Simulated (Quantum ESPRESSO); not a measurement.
# Angle-resolved view of the (110) face of zinc-blende ZnS (14-atom slab), part 5 of 6

How far below the vacuum do the levels of the (110) face of zinc-blende ZnS (14-atom slab) lie, and where along the normal do they sit?

Quantum ESPRESSO 7.5; DFT, PBEsol, plane waves, ultrasoft GBRV pseudopotentials, scalar-relativistic.

So far: Starting point; Relaxation; Self-consistent run; Planar potential and vacuum level; Projected DOS and spectra.

## (6) Bands by layer

The bands are solved at chosen points on the fixed potential, and their plane-wave coefficients give each state's share by layer.

bands.in

```
&control
  calculation = 'bands'
  prefix = 'pes'
  outdir = './tmp'
  pseudo_dir = './pp'
  verbosity = 'high'
/
&system
  ibrav = 0
  nat = 14
  ntyp = 2
  ecutwfc = 40.0
  ecutrho = 200.0
  occupations = 'smearing'
  nbnd = 108
  smearing = 'fd'
  degauss = 0.00147
/
&electrons
  conv_thr = 8.4e-08
  mixing_beta = 0.3
  electron_maxstep = 120
  mixing_mode = 'local-TF'
  diago_full_acc = .true.
/
ATOMIC_SPECIES
S 32.0600 s_pbesol_v1.4.uspp.F.UPF
Zn 65.3800 zn_pbesol_v1.uspp.F.UPF
CELL_PARAMETERS angstrom
 3.824740460 0.000000000 0.000000000
 0.000000000 5.409001500 0.000000000
 0.000000000 0.000000000 25.774222200
ATOMIC_POSITIONS crystal
S 0.500000000 0.245821200 0.726847860
Zn 0.000000000 0.049764400 0.706183900
Zn 0.500000000 0.479636890 0.652201710
S 1.000000000 0.734158130 0.648586580
Zn 0.000000000 0.000000000 0.574197010
S 0.500000000 0.250000000 0.574197010
Zn 0.500000000 0.500000000 0.500000000
S 1.000000000 0.750000000 0.500000000
Zn 0.000000000 0.000000000 0.425802990
S 0.500000000 0.250000000 0.425802990
Zn 0.500000000 0.479636890 0.347798290
S 1.000000000 0.734158130 0.351413420
Zn 0.000000000 0.049764400 0.293816100
S 0.500000000 0.245821200 0.273152140
K_POINTS crystal
36
 0.50000000 0.00000000 0.00000000 1
 0.45000000 0.00000000 0.00000000 1
 0.40000000 0.00000000 0.00000000 1
 0.35000000 0.00000000 0.00000000 1
 0.30000000 0.00000000 0.00000000 1
 0.25000000 0.00000000 0.00000000 1
 ! [... 28 more points ...]
 0.50000000 0.12500000 0.00000000 1
 0.50000000 0.06250000 0.00000000 1
```

Run with:

```bash
$ OMP_NUM_THREADS=1 mpirun -n 4 pw.x -nk 4 -in bands.in > bands.out
```

The log of the run:

```text
[banner, memory and clock lines left out]
Program PWSCF v.7.5 starts

          URL

     Atomic positions and unit cell read from directory:
     ./tmp/pes.save/

     Message from routine setup:
     using ibrav=0 with symmetry is DISCOURAGED, use correct ibrav instead

     G-vector sticks info

     bravais-lattice index     =            0
     lattice parameter (alat)  =       7.2277  a.u.
     unit-cell volume          =    3598.3321 (a.u.)^3
     number of atoms/cell      =           14
     number of atomic types    =            2
     number of electrons       =       182.00
     number of Kohn-Sham states=          108
     kinetic-energy cutoff     =      40.0000  Ry
     charge density cutoff     =     200.0000  Ry
     Exchange-correlation= SLA  PW   PSX  PSC
                           (   1   4  10   8   0   0   0)

     celldm(1)=   7.227712  celldm(2)=   0.000000  celldm(3)=   0.000000
     celldm(4)=   0.000000  celldm(5)=   0.000000  celldm(6)=   0.000000

     crystal axes: (cart. coord. in units of alat)
               a(1) = (   1.000000   0.000000   0.000000 )
               a(2) = (   0.000000   1.414214   0.000000 )
               a(3) = (   0.000000   0.000000   6.738816 )

     reciprocal axes: (cart. coord. in units 2 pi/alat)
               b(1) = (  1.000000  0.000000  0.000000 )
               b(2) = (  0.000000  0.707107  0.000000 )
               b(3) = (  0.000000  0.000000  0.148394 )

     PseudoPot. # 1 for S  read from file:
     ./pp/s_pbesol_v1.4.uspp.F.UPF
     Pseudo is Ultrasoft + core correction, Zval =  6.0
     Generated by new atomic code, or converted to UPF format
     Using radial grid of  907 points,  6 beta functions with:
                l(1) =   0
                l(2) =   0
                l(3) =   1
                l(4) =   1
                l(5) =   2
                l(6) =   2
     Q(r) pseudized with  8 coefficients,  rinner =    1.300   1.300   1.300
                                                       1.300   1.300

     PseudoPot. # 2 for Zn read from file:
     ./pp/zn_pbesol_v1.uspp.F.UPF
     Pseudo is Ultrasoft, Zval = 20.0
     Generated by new atomic code, or converted to UPF format
     Using radial grid of  943 points,  6 beta functions with:
                l(1) =   0
                l(2) =   0
                l(3) =   1
                l(4) =   1
                l(5) =   2
                l(6) =   2
     Q(r) pseudized with  8 coefficients,  rinner =    1.100   1.100   1.100
                                                       1.100   1.100

     atomic species   valence    mass     pseudopotential
     S                 6.00    32.06000     S ( 1.00)
     Zn               20.00    65.38000     Zn( 1.00)

      4 Sym. Ops. (no inversion) found

                                    s                        frac. trans.

      isym =  1     identity

 cryst.   s( 1) = (     1          0          0      )
                  (     0          1          0      )
                  (     0          0          1      )

 cart.    s( 1) = (  1.0000000  0.0000000  0.0000000 )
                  (  0.0000000  1.0000000  0.0000000 )
                  (  0.0000000  0.0000000  1.0000000 )

      isym =  2     180 deg rotation - cart. axis [0,1,0]

 cryst.   s( 2) = (    -1          0          0      )
                  (     0          1          0      )
                  (     0          0         -1      )

 cart.    s( 2) = ( -1.0000000  0.0000000  0.0000000 )
                  (  0.0000000  1.0000000  0.0000000 )
                  (  0.0000000  0.0000000 -1.0000000 )

      isym =  3     inv. 180 deg rotation - cart. axis [0,0,1]

 cryst.   s( 3) = (     1          0          0      )
                  (     0          1          0      )
                  (     0          0         -1      )

 cart.    s( 3) = (  1.0000000  0.0000000  0.0000000 )
                  (  0.0000000  1.0000000  0.0000000 )
                  (  0.0000000  0.0000000 -1.0000000 )

      isym =  4     inv. 180 deg rotation - cart. axis [1,0,0]

 cryst.   s( 4) = (    -1          0          0      )
                  (     0          1          0      )
                  (     0          0          1      )

 cart.    s( 4) = ( -1.0000000  0.0000000  0.0000000 )
                  (  0.0000000  1.0000000  0.0000000 )
                  (  0.0000000  0.0000000  1.0000000 )

   Cartesian axes

     site n.     atom                  positions (alat units)
         1        S      tau(   1) = (   0.5000000   0.3476438   4.8980940  )
         2        Zn     tau(   2) = (   0.0000000   0.0703775   4.7588434  )
         3        Zn     tau(   3) = (   0.5000000   0.6783092   4.3950673  )
         4        S      tau(   4) = (   1.0000000   1.0382567   4.3707056  )
         5        Zn     tau(   5) = (   0.0000000   0.0000000   3.8694080  )
         6        S      tau(   6) = (   0.5000000   0.3535535   3.8694080  )
         7        Zn     tau(   7) = (   0.5000000   0.7071070   3.3694080  )
         8        S      tau(   8) = (   1.0000000   1.0606605   3.3694080  )
         9        Zn     tau(   9) = (   0.0000000   0.0000000   2.8694080  )
        10        S      tau(  10) = (   0.5000000   0.3535535   2.8694080  )
        11        Zn     tau(  11) = (   0.5000000   0.6783092   2.3437487  )
        12        S      tau(  12) = (   1.0000000   1.0382567   2.3681104  )
        13        Zn     tau(  13) = (   0.0000000   0.0703775   1.9799726  )
        14        S      tau(  14) = (   0.5000000   0.3476438   1.8407220  )

   Crystallographic axes

     site n.     atom                  positions (cryst. coord.)
         1        S      tau(   1) = (  0.5000000  0.2458212  0.7268479  )
         2        Zn     tau(   2) = (  0.0000000  0.0497644  0.7061839  )
         3        Zn     tau(   3) = (  0.5000000  0.4796369  0.6522017  )
         4        S      tau(   4) = (  1.0000000  0.7341581  0.6485866  )
         5        Zn     tau(   5) = (  0.0000000  0.0000000  0.5741970  )
         6        S      tau(   6) = (  0.5000000  0.2500000  0.5741970  )
         7        Zn     tau(   7) = (  0.5000000  0.5000000  0.5000000  )
         8        S      tau(   8) = (  1.0000000  0.7500000  0.5000000  )
         9        Zn     tau(   9) = (  0.0000000  0.0000000  0.4258030  )
        10        S      tau(  10) = (  0.5000000  0.2500000  0.4258030  )
        11        Zn     tau(  11) = (  0.5000000  0.4796369  0.3477983  )
        12        S      tau(  12) = (  1.0000000  0.7341581  0.3514134  )
        13        Zn     tau(  13) = (  0.0000000  0.0497644  0.2938161  )
        14        S      tau(  14) = (  0.5000000  0.2458212  0.2731521  )

[...]
Dynamical RAM for          rho,v,vnew:      16.76 MB

     Dynamical RAM for           G-vectors:      10.77 MB

     Dynamical RAM for          h,s,v(r/c):       2.14 MB

     Dynamical RAM for          <psi|beta>:       0.42 MB

     Dynamical RAM for                 psi:      50.66 MB

     Dynamical RAM for                hpsi:      50.66 MB

     Dynamical RAM for                spsi:      50.66 MB

     Dynamical RAM for      wfcinit/wfcrot:      50.93 MB

     Dynamical RAM for           addusdens:     128.44 MB

     The potential is recalculated from file :
     ./tmp/pes.save/charge-density

     negative rho (up, down):  1.245E-03 0.000E+00
     Starting wfcs are  119 randomized atomic wfcs

     Band Structure Calculation
     Davidson diagonalization with overlap

     Computing kpt #:     1  of     9 on this pool

     Computing kpt #:     2  of     9 on this pool

     Computing kpt #:     3  of     9 on this pool

     Computing kpt #:     4  of     9 on this pool

     Computing kpt #:     5  of     9 on this pool

     Computing kpt #:     6  of     9 on this pool

     Computing kpt #:     7  of     9 on this pool

     Computing kpt #:     8  of     9 on this pool

     Computing kpt #:     9  of     9 on this pool

     ethr =  4.62E-11,  avg # of iterations = 76.2

     End of band structure calculation

          k = 0.5000 0.0000 0.0000 ( 15354 PWs)   bands (ev):

  -124.1558-124.1558-124.0718-124.0718-124.0598-123.9845-123.9845 -78.5672
   -78.5672 -78.4543 -78.4543 -78.4309 -78.4309 -78.4080 -78.4080 -78.3994
   -78.3994 -78.3976 -78.3976 -78.3900 -78.3898 -78.3895 -78.3301 -78.3301
   -78.3126 -78.3126 -78.2998 -78.2998 -11.6586 -11.6193 -11.5570 -11.4547
   -11.4244 -11.0570 -11.0489  -5.9180  -5.8929  -5.8521  -5.7908  -5.7772
    -5.7418  -5.7080  -5.6932  -5.6550  -5.6549  -5.6218  -5.6039  -5.5623
    -5.5396  -5.5386  -5.5194  -5.5112  -5.4921  -5.4810  -5.4669  -5.4625
    -5.3786  -5.3758  -5.3296  -5.3162  -5.2926  -5.2904  -5.2884  -5.2742
    -5.2643  -5.2368  -5.2162  -5.1940  -5.1694  -5.1200  -3.8915  -3.8543
    -3.5619  -3.5438  -3.5394  -3.5331  -3.4178  -2.1523  -2.1131  -1.9109
    -1.8393  -1.6889  -1.6737  -1.5647  -1.3024  -1.2647  -1.0915  -1.0103
    -0.6638  -0.5047  -0.2704   3.3198   3.6951   4.2856   4.5412   4.7671
     4.8808   5.1534   5.3740   5.3792   5.3814   5.4348   5.6731   6.4578
     7.1083   7.1670   7.3793   7.5305

          k = 0.4500 0.0000 0.0000 ( 15354 PWs)   bands (ev):

  -124.1558-124.1558-124.0718-124.0718-124.0598-123.9845-123.9845 -78.5672
   -78.5672 -78.4543 -78.4543 -78.4309 -78.4309 -78.4080 -78.4080 -78.3994
   -78.3994 -78.3976 -78.3976 -78.3900 -78.3898 -78.3895 -78.3301 -78.3301
   -78.3126 -78.3126 -78.2998 -78.2998 -11.7480 -11.6033 -11.5484 -11.4368
   -11.4293 -11.0602 -11.0550  -5.9180  -5.9028  -5.8419  -5.8185  -5.7522
[...]
7.0801   7.2528   7.2859   7.6246

          k = 0.4000 0.0000 0.0000 ( 15348 PWs)   bands (ev):

  -124.1558-124.1558-124.0718-124.0718-124.0598-123.9845-123.9845 -78.5672
[...]
6.9302   7.2522   7.4783   7.6128

          k = 0.3500 0.0000 0.0000 ( 15344 PWs)   bands (ev):

  -124.1559-124.1559-124.0718-124.0718-124.0598-123.9845-123.9845 -78.5672
[...]
6.8086   7.2430   7.3542   7.4777

          k = 0.3000 0.0000 0.0000 ( 15356 PWs)   bands (ev):

  -124.1559-124.1559-124.0718-124.0718-124.0598-123.9845-123.9845 -78.5672
[...]
6.7174   7.0410   7.1628   7.4991

          k = 0.2500 0.0000 0.0000 ( 15361 PWs)   bands (ev):

  -124.1559-124.1559-124.0718-124.0718-124.0598-123.9845-123.9845 -78.5672
[...]
6.5766   6.8481   6.9455   7.5430

          k = 0.2000 0.0000 0.0000 ( 15401 PWs)   bands (ev):

  -124.1559-124.1559-124.0718-124.0718-124.0598-123.9845-123.9845 -78.5672
[...]
6.4506   6.7555   6.7891   7.4194

          k = 0.1500 0.0000 0.0000 ( 15393 PWs)   bands (ev):

  -124.1559-124.1559-124.0718-124.0718-124.0598-123.9845-123.9845 -78.5672
[...]
6.4154   6.6998   6.8482   7.1312

          k = 0.1000 0.0000 0.0000 ( 15399 PWs)   bands (ev):

  -124.1559-124.1559-124.0718-124.0718-124.0598-123.9845-123.9845 -78.5672
[...]
6.3632   6.8286   6.9371   7.0619

          k = 0.0500 0.0000 0.0000 ( 15403 PWs)   bands (ev):

  -124.1559-124.1559-124.0718-124.0718-124.0598-123.9845-123.9845 -78.5672
[...]
6.5100   6.9289   6.9512   7.1096

          k = 0.0000 0.0000 0.0000 ( 15409 PWs)   bands (ev):

  -124.1559-124.1559-124.0718-124.0718-124.0598-123.9845-123.9845 -78.5672
[...]
6.6821   6.9448   6.9509   7.0740

          k = 0.0000 0.0442 0.0000 ( 15407 PWs)   bands (ev):

  -124.1559-124.1559-124.0718-124.0718-124.0598-123.9845-123.9845 -78.5672
[...]
6.7262   6.9275   6.9835   7.0671

          k = 0.0000 0.0884 0.0000 ( 15379 PWs)   bands (ev):

  -124.1559-124.1559-124.0718-124.0718-124.0598-123.9845-123.9845 -78.5672
[...]
6.7586   6.9406   7.0746   7.0790

          k = 0.0000 0.1326 0.0000 ( 15391 PWs)   bands (ev):

  -124.1559-124.1559-124.0718-124.0718-124.0598-123.9845-123.9845 -78.5672
[...]
6.8408   7.0567   7.1259   7.2305

          k = 0.0000 0.1768 0.0000 ( 15399 PWs)   bands (ev):

  -124.1559-124.1559-124.0718-124.0718-124.0598-123.9845-123.9845 -78.5672
[...]
6.9307   7.1586   7.2058   7.4043

          k = 0.0000 0.2210 0.0000 ( 15372 PWs)   bands (ev):

  -124.1559-124.1559-124.0718-124.0718-124.0598-123.9845-123.9845 -78.5672
[...]
7.0284   7.1757   7.2499   7.4685

[...]
k = 0.5000 0.3536 0.0000 ( 15388 PWs)   bands (ev):

  -124.1558-124.1558-124.0718-124.0718-124.0598-123.9845-123.9845 -78.5672
[...]
7.1565   7.5761   7.6361   7.9010

          k = 0.5000 0.3094 0.0000 ( 15400 PWs)   bands (ev):

  -124.1558-124.1558-124.0718-124.0718-124.0598-123.9845-123.9845 -78.5672
[...]
7.1490   7.5640   7.7085   7.9830

          k = 0.5000 0.2652 0.0000 ( 15382 PWs)   bands (ev):

  -124.1558-124.1558-124.0718-124.0718-124.0598-123.9845-123.9845 -78.5672
[...]
7.1389   7.5521   7.8235   8.1744

          k = 0.5000 0.2210 0.0000 ( 15372 PWs)   bands (ev):

  -124.1558-124.1558-124.0718-124.0718-124.0598-123.9845-123.9845 -78.5672
[...]
7.2147   7.4623   7.9497   8.2485

          k = 0.5000 0.1768 0.0000 ( 15356 PWs)   bands (ev):

  -124.1558-124.1558-124.0718-124.0718-124.0598-123.9845-123.9845 -78.5672
[...]
7.3026   7.3177   7.9619   8.1028

          k = 0.5000 0.1326 0.0000 ( 15364 PWs)   bands (ev):

  -124.1558-124.1558-124.0718-124.0718-124.0598-123.9845-123.9845 -78.5672
[...]
7.1578   7.3558   7.8503   7.9308

          k = 0.5000 0.0884 0.0000 ( 15364 PWs)   bands (ev):

  -124.1558-124.1558-124.0718-124.0718-124.0598-123.9845-123.9845 -78.5672
[...]
7.0742   7.3018   7.7126   7.8146

          k = 0.5000 0.0442 0.0000 ( 15340 PWs)   bands (ev):

  -124.1558-124.1558-124.0718-124.0718-124.0598-123.9845-123.9845 -78.5672
[...]
-5.7419  -5.7078  -5.6930  -5.6559  -5.6521  -5.6209  -5.6050  -5.5616
    -5.5405  -5.5400  -5.5202  -5.5121  -5.4899  -5.4765  -5.4657  -5.4608
    -5.3801  -5.3779  -5.3288  -5.3119  -5.2925  -5.2903  -5.2884  -5.2750
    -5.2607  -5.2358  -5.2154  -5.1865  -5.1660  -5.1148  -3.8973  -3.8620
    -3.6295  -3.5776  -3.5577  -3.5496  -3.4770  -2.0930  -2.0877  -1.8668
    -1.8419  -1.7148  -1.6783  -1.5887  -1.3087  -1.2600  -1.0684  -0.9776
    -0.6649  -0.4974  -0.2674   3.3670   3.7119   4.3228   4.5922   4.7827
     4.8450   5.1479   5.2998   5.3523   5.3719   5.5110   5.6866   6.5226
     7.0710   7.2103   7.5245   7.5868

     XML data file, pseudopotentials, collected wavefunctions

                                        0.00s GPU  (     631 calls)
```

Elapsed: 7.6 min, on 4 MPI ranks of Arm Neoverse V2, shared host.

A(k,E), total over k along the path and E. Zero: valence-band maximum.

Ten even steps from '_' (0.1 eV⁻¹) to '@' (28.7 eV⁻¹), each cell a mean:
```
______________________________________________................____....____
............__......................::::::..::............................
______..........................................................__________
____........::::....______________________......................__....____
::::::................__________....................................::::::
......::..................................::........________......::......
________....________..........::........______________............________
__________________________________________________________________________
__________________________________________________________________________
__________________________________________________________________________
__________________________________________________________________________
__________________________________________________________________________
______________....::::::::::::....________________________________________
..............::............::::--====--::::::::::::......................
......::......................::::::::::--::......::::::..::::::::........
::::::::..::::::::::::::::......__________..::..................::::::::::
........::::::::............__________________............................
____..........______________________________....__________________________
::....______________________....____________........______________....::::
..............................______________....::::::......::::::::::....
________________________________............________..::::::::....________
@@@@@@@@%%%%%%%%%%%%%%%%%%%%%%%%%%%%%%%%%%%%%%%%@@@@@@@@@@@@@@@@@@@@@@@@@@
```
Columns: k along the path (Å⁻¹) from 0 to 2.80 (not evenly spaced); rows upwards: E (eV) from -5.99 to 7.41.

[end of part 5 of 6]

[Logs are printed without paths, hosts, clocks, repeated set-up lines and the standing remarks that a program may print on its own settings, such as how far it seeks lower states.]

[Hosts, paths, dates, database ids (printed as entryN), source tags and the programs' standing remarks are cut or masked in the printed files.]

[Maps of the electrostatic potential energy from the unnamed code leave out the sawtooth potential of an applied field or a dipole correction, so their vacuum need not be flat; work functions include it.]
